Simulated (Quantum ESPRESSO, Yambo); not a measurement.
# A GW chain in Yambo: AlN (honeycomb monolayer), part 2 of 2

How does a plane-wave GW calculation on AlN (honeycomb monolayer) run from the first input to the gap?

Quantum ESPRESSO 7.5 and Yambo 5.3.0; PBE and many-body steps on it, plane waves. Known limits of the many-body steps: not at the basis limit.

So far. Step 3 (Bands along the symmetry lines): The gap is 2.907 eV, as in the run before at this level. Step 4 (Empty states on the mesh, 12×12×1 mesh, 161 bands): On this mesh the gap is 2.907 eV.

**5. Conversion and set-up**

This step: Yambo 5.3.0; conversion and set-up on PBE, plane waves, norm-conserving pseudopotentials.

The states are converted to the many-body program's format and the q mesh is built.

Started as:

```console
> (cd o/x.save; p2y > p2y.log; mv SAVE ../..); yambo > setup.log
```

Output:

```text
 Yambo, version 5.3.0

 [02] CORE Variables Setup
 =========================

  [02.01] Unit cells
  ==================

  Cell kind             :  HCP
  Atoms in the cell     :  Al  N
  number of Al atoms    :  1
  number of N  atoms    :  1

  List of atomic masses
  Mass of Al    :  26.98200
  Mass of N     :  14.00700

  List of atomic coordinates    : [cc]
  Al1       : -0.10650E-09   3.4119       13.228      order 1
  N1       :   2.95476   1.70593  13.22808  order 2

  Alat factors          :   5.90951   5.11779  26.45617 [a.u.]
  Direct lattice volume :  800.1307 [a.u.]
  Direct lattice vectors:  A[ 1 ]  A[ 2 ]  A[ 3 ]
   A[ 1 ]:   1.0000     -0.36925E-10   0.0000      [iru]
    5.9095     -0.18897E-09   0.0000      [cc]
   A[ 2 ]: -0.500000  1.000000  0.000000  [iru]
  -2.954756  5.117788  0.000000  [cc]
   A[ 3 ]:  0.000000  0.000000  1.000000  [iru]
    0.00000   0.00000  26.45617  [cc]

  Recip. lattice volume :  0.310012 [a.u.]
  Recip. lattice vectors:  B[ 1 ]  B[ 2 ]  B[ 3 ]
   B[ 1 ]:  1.000000  0.500000  0.000000  [iku]
   1.063232  0.613857 -0.000000  [cc]
   B[ 2 ]:  0.36925E-10   1.0000       0.0000      [iku]
   0.39259E-10   1.2277      -0.0000      [cc]
   B[ 3 ]:  0.000000  0.000000  1.000000  [iku]
  -0.000000 -0.000000  0.237494  [cc]

  [02.02] Symmetries
  ==================

  Inversion symmetry    : yes
  Spatial inversion     : no
  Inversion index       :  13
  K-space Time-reversal : yes
  Magnetic symmetries   : no
  Time-reversal derived K-space symmetries:  13  24
  Group table correct   : yes
  Symmetries units      :  [cc]

   [S  1]:   1.0000      0.17129E-26   0.0000      0.62658E-16   1.0000       0.0000       0.0000       0.0000       1.0000
   [S  2]:  -1.0000      0.63955E-10   0.0000      0.11077E-09   1.0000       0.0000       0.0000       0.0000      -1.0000
   [S  3]: -0.500000  0.866025  0.000000 -0.866025 -0.500000  0.000000  0.000000  0.000000  1.000000
[...]
[S  9]: -0.500000 -0.866025  0.000000  0.866025 -0.500000  0.000000  0.000000  0.000000 -1.000000
   [S 10]: -0.500000  0.866025  0.000000 -0.866025 -0.500000  0.000000  0.000000  0.000000 -1.000000
     [... 12 further rows ...]
   [S*23]: -0.500000 -0.866025 -0.000000 -0.866025  0.500000 -0.000000 -0.000000 -0.000000 -1.000000
   [S*24]: -0.500000  0.866025 -0.000000  0.866025  0.500000 -0.000000 -0.000000 -0.000000 -1.000000

  [02.03] Reciprocal space
  ========================

  nG shells         :   3195
  nG charge         :   65915
  nG WFs            :  10383
  nC WFs            :   8298
  G-vecs. in first 80 shells:  [ Number ]
     1    3    5    7    9   11   17   29   41
    53   55   67   69   81   93   95  107  113
   115  127  139  151  163  175  177  189  195
[...]
777   789   801   825   837   849   861   873
  ...
  Shell energy in first 80 shells:  [ mHa ]
[...]
K [13]         [rlu]:  0.166667  0.166667  0.000000
[...]
K [14]         [rlu]:  0.166667  0.250000  0.000000
         WF components:   8275
  [... 4 further k-points ...]
  K [19]         [rlu]:  0.333333  0.333333  0.000000
         WF components:   8298

  [02.05] Energies & Occupations
  ==============================

  [X] === General ===
  [X] Electronic Temperature                        :  0.000000  0.000000 [eV K]
  [X] Bosonic    Temperature                        :  0.000000  0.000000 [eV K]
  [X] Finite Temperature mode                       : no
  [X] El. density                                   :  0.67472E+23 [cm-3]
  [X] Fermi Level                                   : -3.132213 [eV]

  [X] === Gaps and Widths ===
  [X] Conduction Band Min                           :  2.906608 [eV]
  [X] Valence Band Max                              :  0.000000 [eV]
  [X] Filled Bands                                  :   4
  [X] Empty Bands                                   :    5  161
  [X] Direct Gap                                    :  3.616364 [eV]
  [X] Direct Gap localized at k                     :  1
  [X] Indirect Gap                                  :  2.906608 [eV]
  [X] Indirect Gap between kpts                     :  19   1
  [X] Last valence band width                       :  1.221556 [eV]
  [X] 1st conduction band width                     :  3.104217 [eV]

  E @ K [ 1]:  [eV]
  -13.66315  -2.25885  -0.70976  -0.70976   2.90661   4.98070   5.37638   7.13080
  occ @ K [ 1]
[...]
E @ K [ 2]:  [eV]
[...]
occ @ K [ 2]
[...]
E @ K [ 3]:  [eV]
[...]
occ @ K [ 3]
[...]
E @ K [ 8]:  [eV]
[...]
occ @ K [ 8]
[...]
E @ K [ 9]:  [eV]
[...]
occ @ K [ 9]
[...]
E @ K [10]:  [eV]
[...]
occ @ K [10]
[...]
E @ K [11]:  [eV]
[...]
occ @ K [11]
[...]
E @ K [12]:  [eV]
[...]
occ @ K [12]
[...]
E @ K [13]:  [eV]
[...]
occ @ K [13]
[...]
E @ K [14]:  [eV]
[...]
occ @ K [14]
[...]
[... 4 further k-points ...]
  E @ K [19]:  [eV]
  -12.09061  -3.83020  -3.60681   0.00000   6.01082   8.07675   8.31382   9.15333
  occ @ K [19]
   2.000000  2.000000  2.000000  2.000000  0.000000  0.000000  0.000000  0.000000

 [03] Transferred momenta grid and indexing
 ==========================================

 IBZ Q-points                                      :  19
 BZ  Q-points                                      :  144

 K/Q-points units:
 rlu = crystal or reduced units; cc = cartesian coordinates; iku = interal k-units

 Q [ 1]         [rlu]:  0.000000  0.000000  0.000000
 Q [ 2]         [rlu]:  0.60293E-17  0.83333E-01   0.0000
 Q [ 3]         [rlu]:  0.12059E-16  0.16667       0.0000
[...]
Q [ 8]         [rlu]:  0.083333  0.083333  0.000000
 Q [ 9]         [rlu]:  0.083333  0.166667  0.000000
 Q [10]         [rlu]:  0.083333  0.250000  0.000000
     [... 7 further rows ...]
 Q [18]         [rlu]:  0.250000  0.333333  0.000000
 Q [19]         [rlu]:  0.333333  0.333333  0.000000

  [03.01] X indexes
  =================

   [03.01.01] Sigma indexes
   ========================

 [06] Game Over & Game summary
```

**6. Screening and self-energy, 12×12×1 mesh, 161 bands, screening to 163.3 eV**

Now the one-shot GW correction: screening in the RPA, then the self-energy of the levels asked for.

This step: G0W0 on PBE, plane waves, norm-conserving pseudopotentials.

Input file gw3.in:

```
HF_and_locXC
gw0
dyson
ppa
em1d
rim_cut
rim_w
RandQpts= 3000000
RandGvec= 100 RL
CUTGeo= "slab z"
RandGvecW= 9 RL
EXXRLvcs= 72 Ry
VXCRLvcs= 288 Ry
Chimod= "HARTREE"
% BndsRnXp
 1 | 161 |
%
NGsBlkXp= 12 Ry
% LongDrXp
 1 | 1 | 0 |
%
% GbndRnge
 1 | 161 |
%
DysSolver= "n"
ExtendOut
PPAPntXp= 27.21138 eV
% QPkrange
 19 | 19 | 3 | 6 |
 1 | 1 | 3 | 6 |
%
```

Started as:

```console
> OMP_NUM_THREADS=1 mpirun -n 8 yambo -F gw3.in -J gw3 -C gw3 > gw3.log
```

Output:

```text
 Yambo, version 5.3.0

 [02] CORE Variables Setup
 =========================

  [... cell, symmetries and grids as in the set-up ...]

  [02.05] Energies & Occupations
  ==============================

  [X] === General ===
  [X] Electronic Temperature                        :  0.000000  0.000000 [eV K]
  [X] Bosonic    Temperature                        :  0.000000  0.000000 [eV K]
  [X] Finite Temperature mode                       : no
  [X] El. density                                   :  0.67472E+23 [cm-3]
  [X] Fermi Level                                   : -3.132213 [eV]

  [X] === Gaps and Widths ===
  [X] Conduction Band Min                           :  2.906608 [eV]
  [X] Valence Band Max                              :  0.000000 [eV]
  [X] Filled Bands                                  :   4
  [X] Empty Bands                                   :    5  161
  [X] Direct Gap                                    :  3.616364 [eV]
  [X] Direct Gap localized at k                     :  1
  [X] Indirect Gap                                  :  2.906608 [eV]
  [X] Indirect Gap between kpts                     :  19   1
  [X] Last valence band width                       :  1.221556 [eV]
  [X] 1st conduction band width                     :  3.104217 [eV]

 [03] Transferred momenta grid and indexing
 ==========================================

 IBZ Q-points                                      :  19
 BZ  Q-points                                      :  144

 K/Q-points units:
 rlu = crystal or reduced units; cc = cartesian coordinates; iku = interal k-units

 Q [ 1]         [rlu]:  0.000000  0.000000  0.000000
 Q [ 2]         [rlu]:  0.60293E-17  0.83333E-01   0.0000
 Q [ 3]         [rlu]:  0.12059E-16  0.16667       0.0000
 Q [ 4]         [rlu]:  0.18088E-16  0.25000       0.0000
 Q [ 5]         [rlu]:  0.24117E-16  0.33333       0.0000
 Q [ 6]         [rlu]:  0.30146E-16  0.41667       0.0000
 Q [ 7]         [rlu]: -0.36176E-16 -0.50000       0.0000
 Q [ 8]         [rlu]:  0.083333  0.083333  0.000000
 Q [ 9]         [rlu]:  0.083333  0.166667  0.000000
 Q [10]         [rlu]:  0.083333  0.250000  0.000000
     [... 7 further rows ...]
 Q [18]         [rlu]:  0.250000  0.333333  0.000000
 Q [19]         [rlu]:  0.333333  0.333333  0.000000

 [04] Coloumb potential Random Integration (RIM)
 ===============================================

 Performing RIM of v_slab

  [04.01] RIM initialization
  ==========================

  * Diagonal components only detected *

  8 x (sBL volume)        :  0.017223 [a.u.]
  sBZ random points       :  3000000
  Points outside the sBZ  :  24000829
  RL volume               :  0.310012 [a.u.]
  Integrated volume       :  0.310001 [a.u.]

  [04.02] RIM integrals
  =====================

  Gamma point sphere radius             :  0.024023 [a.u.]
  Points outside the sphere             :  2398884
  [Int_sBZ(q=0) 1/q^2]*(Vol_sBZ)^(-1/3) =:  6.946042
                                 should be <:  7.795600

  Summary of Coulomb integrals for non-metallic bands |Q|[au] RIM/Bare

  Q [1] 0.100000E-4 0.891021 * Q [2] 0.102310 0.796960
  Q [8] 0.177205 0.933211 * Q [3] 0.204619 0.957449
  Q [9] 0.270686 0.988528 * Q [4] 0.306929 0.996262
  Q [13] 0.354411 1.001460 * Q [10] 0.368882 1.002368
  Q [5] 0.409238 1.003857 * Q [14] 0.445957 1.004362
  Q [11] 0.468841 1.004455 * Q [6] 0.511548 1.004349
  Q [17] 0.531616 1.004214 * Q [15] 0.541371 1.004151
  Q [12] 0.569636 1.003934 * Q [7] 0.613857 1.003459
  Q [18] 0.622325 1.003483 * Q [16] 0.638923 1.003350
  Q [19] 0.708822 1.002807
  Non-periodic chartesian directions : none
  Optical renormalization            :  26.45617 [au]
  Polarizability dimension           : length

 [05] Coloumb potential CutOffslab
 =================================

 Cut directionsZ
 Slab Cutoff:Z
 Symmetry test passed : yes

 [06] Dipoles
 ============

  [06.01] Setup: observables and procedures
  =========================================

 [07] Dynamic Dielectric Matrix (PPA)
 ====================================

 [SLK-Inversion]  Pools        :  2
 [SLK-Inversion]  BLACS grid   :  2  2

 [WR./gw3//ndb.pp]---------------------------------------------------------------
  Brillouin Zone Q/K grids (IBZ/BZ)                :   19  144   19  144
  RL vectors                                       :  10391 [WF]
  Coulomb cutoff potential                         : slab z
  Electronic Temperature                           :  0.000000 [K]
  Bosonic    Temperature                           :  0.000000 [K]
  PPA    diel. fun.  energies                      : Perdew, Burke & Ernzerhof(X)+Perdew, Burke & Ernzerhof(C)
  wavefunctions                                    : Perdew, Burke & Ernzerhof(X)+Perdew, Burke & Ernzerhof(C)
  Global Gauge                                     : length
  X matrix size                                    :   599
  X band range                                     :    1  161
  X e/h energy range                               : -1.000000 -1.000000 [eV]
  X Time ordering                                  : R
  X Hxc Kernel                                     : HARTREE
  X Drude frequency                                :  0.000000  0.000000
  X poles                                          :  100.0000 [o/o]
  RL vectors in the sum                            :  10391
  [r,Vnl] included                                 : yes
  Field direction                                  :  0.707107E-5  0.707107E-5   0.00000
  BZ energy Double Grid                            : no
  BZ energy DbGd points                            : 0
  BZ Q point size factor                           : -1.000000
  X Optical Averaged directions                    : none

 [08] Local Exchange-Correlation + Non-Local Fock
 ================================================

 [VXC] Plane waves :   65915
 [EXS] Plane waves :   8177

 QP @ state[ 1 ] K range:  1  1
 QP @ state[ 1 ] b range:   3   6
 QP @ state[ 2 ] K range:  19  19
 QP @ state[ 2 ] b range:   3   6

 [xc] Functional : Perdew, Burke & Ernzerhof(X)+Perdew, Burke & Ernzerhof(C)
 [xc] LIBXC used to calculate xc functional
  PP Number of Atomic Species                      :  2
  NLCC RL compoments                               :   65915
  PP Number of Atomic Species                      :  2
  NLCC RL compoments                               :   65915

 [xc] E_xc :  -3.385854 [Ha]
      E_xc :  -6.771708 [Ry]

  Local XC kind (lXC) : Perdew, Burke & Ernzerhof(X)+Perdew, Burke & Ernzerhof(C)
  Non-Local XC kind (nlXC) : Hartree-Fock

  Corrections @ K [1] :  [eV]
 <3|nlXC|3> = -21.17138 -0.20517E-16 <3|lXC|3> = -16.86483 -0.37763E-15
 <4|nlXC|4> = -21.17138  0.10559E-16 <4|lXC|4> = -16.86483  0.37763E-15
 <5|nlXC|5> = -3.618564  0.78127E-18 <5|lXC|5> = -6.790269 -0.94408E-16
 <6|nlXC|6> = -2.003861  0.79417E-18 <6|lXC|6> = -4.025656 -0.94408E-16

  Corrections @ K [19] :  [eV]
 <3|nlXC|3> = -19.22672  0.15175E-17 <3|lXC|3> = -13.87704 -0.47204E-16
 <4|nlXC|4> = -19.03998 -0.10852E-16 <4|lXC|4> = -15.13171  0.56645E-15
 <5|nlXC|5> = -2.615925  0.96949E-18 <5|lXC|5> = -6.808353  0.24516E-31
 <6|nlXC|6> = -4.388834  0.12482E-18 <6|lXC|6> = -9.320350  0.94408E-16

  [08.01] Hartree-Fock occupations report
  =======================================

  [Hartree-Fock] === General ===
  [Hartree-Fock] Electronic Temperature             :  0.000000  0.000000 [eV K]
  [Hartree-Fock] Bosonic    Temperature             :  0.000000  0.000000 [eV K]
  [Hartree-Fock] Finite Temperature mode            : no
  [Hartree-Fock] El. density                        :  0.67472E+23 [cm-3]
  [Hartree-Fock] Fermi Level                        : -3.132213 [eV]

  [Hartree-Fock] === Gaps and Widths ===
  [Hartree-Fock] Conduction Band Min                :  3.166891 [eV]
  [Hartree-Fock] Valence Band Max                   : -0.092198 [eV]
  [Hartree-Fock] Filled Bands                       :   4
  [Hartree-Fock] Empty Bands                        :    5  161
  [Hartree-Fock] Direct Gap                         :  3.932922 [eV]
  [Hartree-Fock] Direct Gap localized at k          :  2
  [Hartree-Fock] Indirect Gap                       :  3.259090 [eV]
  [Hartree-Fock] Indirect Gap between kpts          :  18   2
  [Hartree-Fock] Last valence band width            :  4.924103 [eV]
  [Hartree-Fock] 1st conduction band width          :  7.036362 [eV]

 [09] Dyson equation: Newton solver
 ==================================

  [09.01] RIM-W interpolation
  ===========================

  [WARNING] RIM-W works only for 2D semiconductors with slab cutoff
  Found compatible q grid: 2D
  q_min[ 1 ]:  0.83333E-01  0.41289E-11   0.0000     [rlu]
   0.083333  0.041667  0.000000 [iku]
  q_min[ 2 ]:  0.60293E-17  0.83333E-01   0.0000     [rlu]
   0.30771E-11  0.83333E-01   0.0000     [iku]
  G-vectors :   9
  G-vectors loaded:   63
  Number of interpolated frequencies:  2

  Evaluating coefficients q = 0
  Evaluating coefficients q = 0

  [09.02] RIM-W integrals
  =======================

  8 x (sBL volume)        :  0.017223 [a.u.]
  sBZ random points       :  3000000
  Points outside the sBZ  :  24000829
  RL volume               :  0.310012 [a.u.]
  Integrated volume       :  0.310001 [a.u.]

  [09.03] RIM integrals
  =====================

  Comparison between head Wc = W - v averages: < Wc > [au] RIM-W/RIM

   < -Wc [Q = 1] > 0.669545E-2 0.441688E-5 * < -Wc [Q = 2] > 0.002503 0.002462
   < -Wc [Q = 3] > 0.687997E-3 0.682776E-3 * < -Wc [Q = 4] > 0.269956E-3 0.267974E-3
   < -Wc [Q = 5] > 0.129974E-3 0.129229E-3 * < -Wc [Q = 6] > 0.715199E-4 0.711977E-4
   < -Wc [Q = 7] > 0.430320E-4 0.428722E-4 * < -Wc [Q = 8] > 0.929421E-3 0.922800E-3
   < -Wc [Q = 9] > 0.366226E-3 0.363676E-3 * < -Wc [Q = 10] > 0.170740E-3 0.169768E-3
   < -Wc [Q = 11] > 0.910812E-4 0.906749E-4 * < -Wc [Q = 12] > 0.534977E-4 0.533034E-4
   < -Wc [Q = 13] > 0.189802E-3 0.188779E-3 * < -Wc [Q = 14] > 0.104997E-3 0.104575E-3
   < -Wc [Q = 15] > 0.624132E-4 0.622197E-4 * < -Wc [Q = 16] > 0.393730E-4 0.392739E-4
   < -Wc [Q = 17] > 0.660180E-4 0.658304E-4 * < -Wc [Q = 18] > 0.429584E-4 0.428677E-4
   < -Wc [Q = 19] > 0.299676E-4 0.299243E-4

  Comparison between head Wc = W - v averages: < Wc > [au] RIM-W/RIM

   < -Wc [G = 1,G`=0] > 0.669545E-2 0.441688E-5 * < -Wc [G = 2,G`=0] >-0.472248E-3  0.00000
   < -Wc [G = 3,G`=0] >-0.472248E-3  0.00000 * < -Wc [G = 4,G`=0] > 0.197642E-4  0.00000
   < -Wc [G = 5,G`=0] > 0.197642E-4  0.00000 * < -Wc [G = 6,G`=0] >-0.122547E-4  0.00000
   < -Wc [G = 7,G`=0] >-0.122547E-4  0.00000 * < -Wc [G = 8,G`=0] >-0.148220E-6  0.00000
   < -Wc [G = 9,G`=0] >-0.148220E-6  0.00000

 [10] G0W0 (W PPA)
 =================

 [  GW  ] Bands range     :    1  161
 [GW/PPA] G damping       :  0.100000 [eV]

 QP @ state[ 1 ] K range:  1  1
 QP @ state[ 1 ] b range:   3   6
 QP @ state[ 2 ] K range:  19  19
 QP @ state[ 2 ] b range:   3   6

  Sc/G bands                                       :    1  161
  Sc/G damping                                     :  0.100000 ev
  Sc bands terminator                              : no
  Sx RL components                                 :   8177

  QP @ state[ 1 ] K range                          :  1  1
  QP @ state[ 1 ] b range                          :   3   6
  QP @ state[ 2 ] K range                          :  19  19
  QP @ state[ 2 ] b range                          :   3   6
  GF energies kind                                 : Perdew, Burke & Ernzerhof(X)+Perdew, Burke & Ernzerhof(C)
  GF WF`s kind                                     : Perdew, Burke & Ernzerhof(X)+Perdew, Burke & Ernzerhof(C)
  Xs energies kind                                 : Perdew, Burke & Ernzerhof(X)+Perdew, Burke & Ernzerhof(C)
  Xs WF`s kind                                     : Perdew, Burke & Ernzerhof(X)+Perdew, Burke & Ernzerhof(C)

 [14] Game Over & Game summary
```

This step gave:

| Quantity | Value |
| --- | --- |
| G0W0 gap on the points computed | 5.223 eV |
| starting gap on the mesh | 2.907 eV |
| k of the valence top | 0.3333, 0.3333, 0 |
| k of the conduction bottom | 0, 0, 0 |
| least direct G0W0 gap on the computed points | 5.834 eV |
| Z at the valence top | 0.7869 |
| Z at the conduction bottom | 0.8653 |

The gap on the mesh goes from 2.91 eV to 5.22 eV, a correction of +2.32 eV.

Limits: finite bands, cutoff and mesh. v1 is the top filled band, c1 the lowest empty one. Levels before and after the correction, in eV, zero at the valence-band top of each column:

```
           conduction bottom  valence top
Kohn-Sham               2.91         0.00
     G0W0               5.22         0.00
```

```csv
,level,energy (eV)
Kohn-Sham,Γ v2-v1,-0.710
Kohn-Sham,Γ c1,2.907
Kohn-Sham,Γ c2,4.981
Kohn-Sham,(0.333 0.333 0) v2,-3.607
Kohn-Sham,(0.333 0.333 0) v1,0.000
Kohn-Sham,(0.333 0.333 0) c1,6.011
Kohn-Sham,(0.333 0.333 0) c2,8.077
G0W0,Γ v2-v1,-0.611
G0W0,Γ c1,5.223
G0W0,Γ c2,7.087
G0W0,(0.333 0.333 0) v2,-4.056
G0W0,(0.333 0.333 0) v1,0.000
G0W0,(0.333 0.333 0) c1,8.366
G0W0,(0.333 0.333 0) c2,10.895
```

**7. Where the time went**

Times are wall times on the hardware named with each run, good to a factor of about two.

```
                          step    time  memory (GiB)
                  ground state   6.5 s          0.65
bands along the symmetry lines   3.4 s          0.52
      empty states on the mesh    33 s          0.84
```

**8. Outcome**

* PBE gap: 2.91 eV, indirect
* G0W0 gap on the mesh: 5.22 eV
* GW settings: 12×12×1 mesh, 161 bands, screening to 163.3 eV, Godby-Needs plasmon pole
* known limits: not at the basis limit

**Reading.** G0W0 moves the gap on the mesh from 2.91 eV to 5.22 eV (+2.32 eV), with Z of 0.79 and 0.87 at the edges. Only 2 of the mesh's irreducible points were corrected, so a valley elsewhere could overtake. The dearest step here is «screening and self-energy». Bands and cutoff are finite, so the gap is not at the basis limit. The miss can reach some tenths of an eV and take either sign; the mesh is an error of its own. In the G0W0 run levels were corrected at 2 k points alone, so a gap called «on the mesh» is the least over those, and an edge elsewhere would be missed.

[Paths, hosts, dates, memory and timing lines, banners, echoed tables and standing remarks are left out of the program output.]

[Logs are printed without paths, hosts, clocks, repeated set-up lines and the standing remarks that a program may print on its own settings, such as how far it seeks lower states.]

[Runs of the session that timed out or met a known fault of the program may be left out.]

[Hosts, paths, dates, database ids (printed as entryN), source tags and the programs' standing remarks are cut or masked in the printed files.]
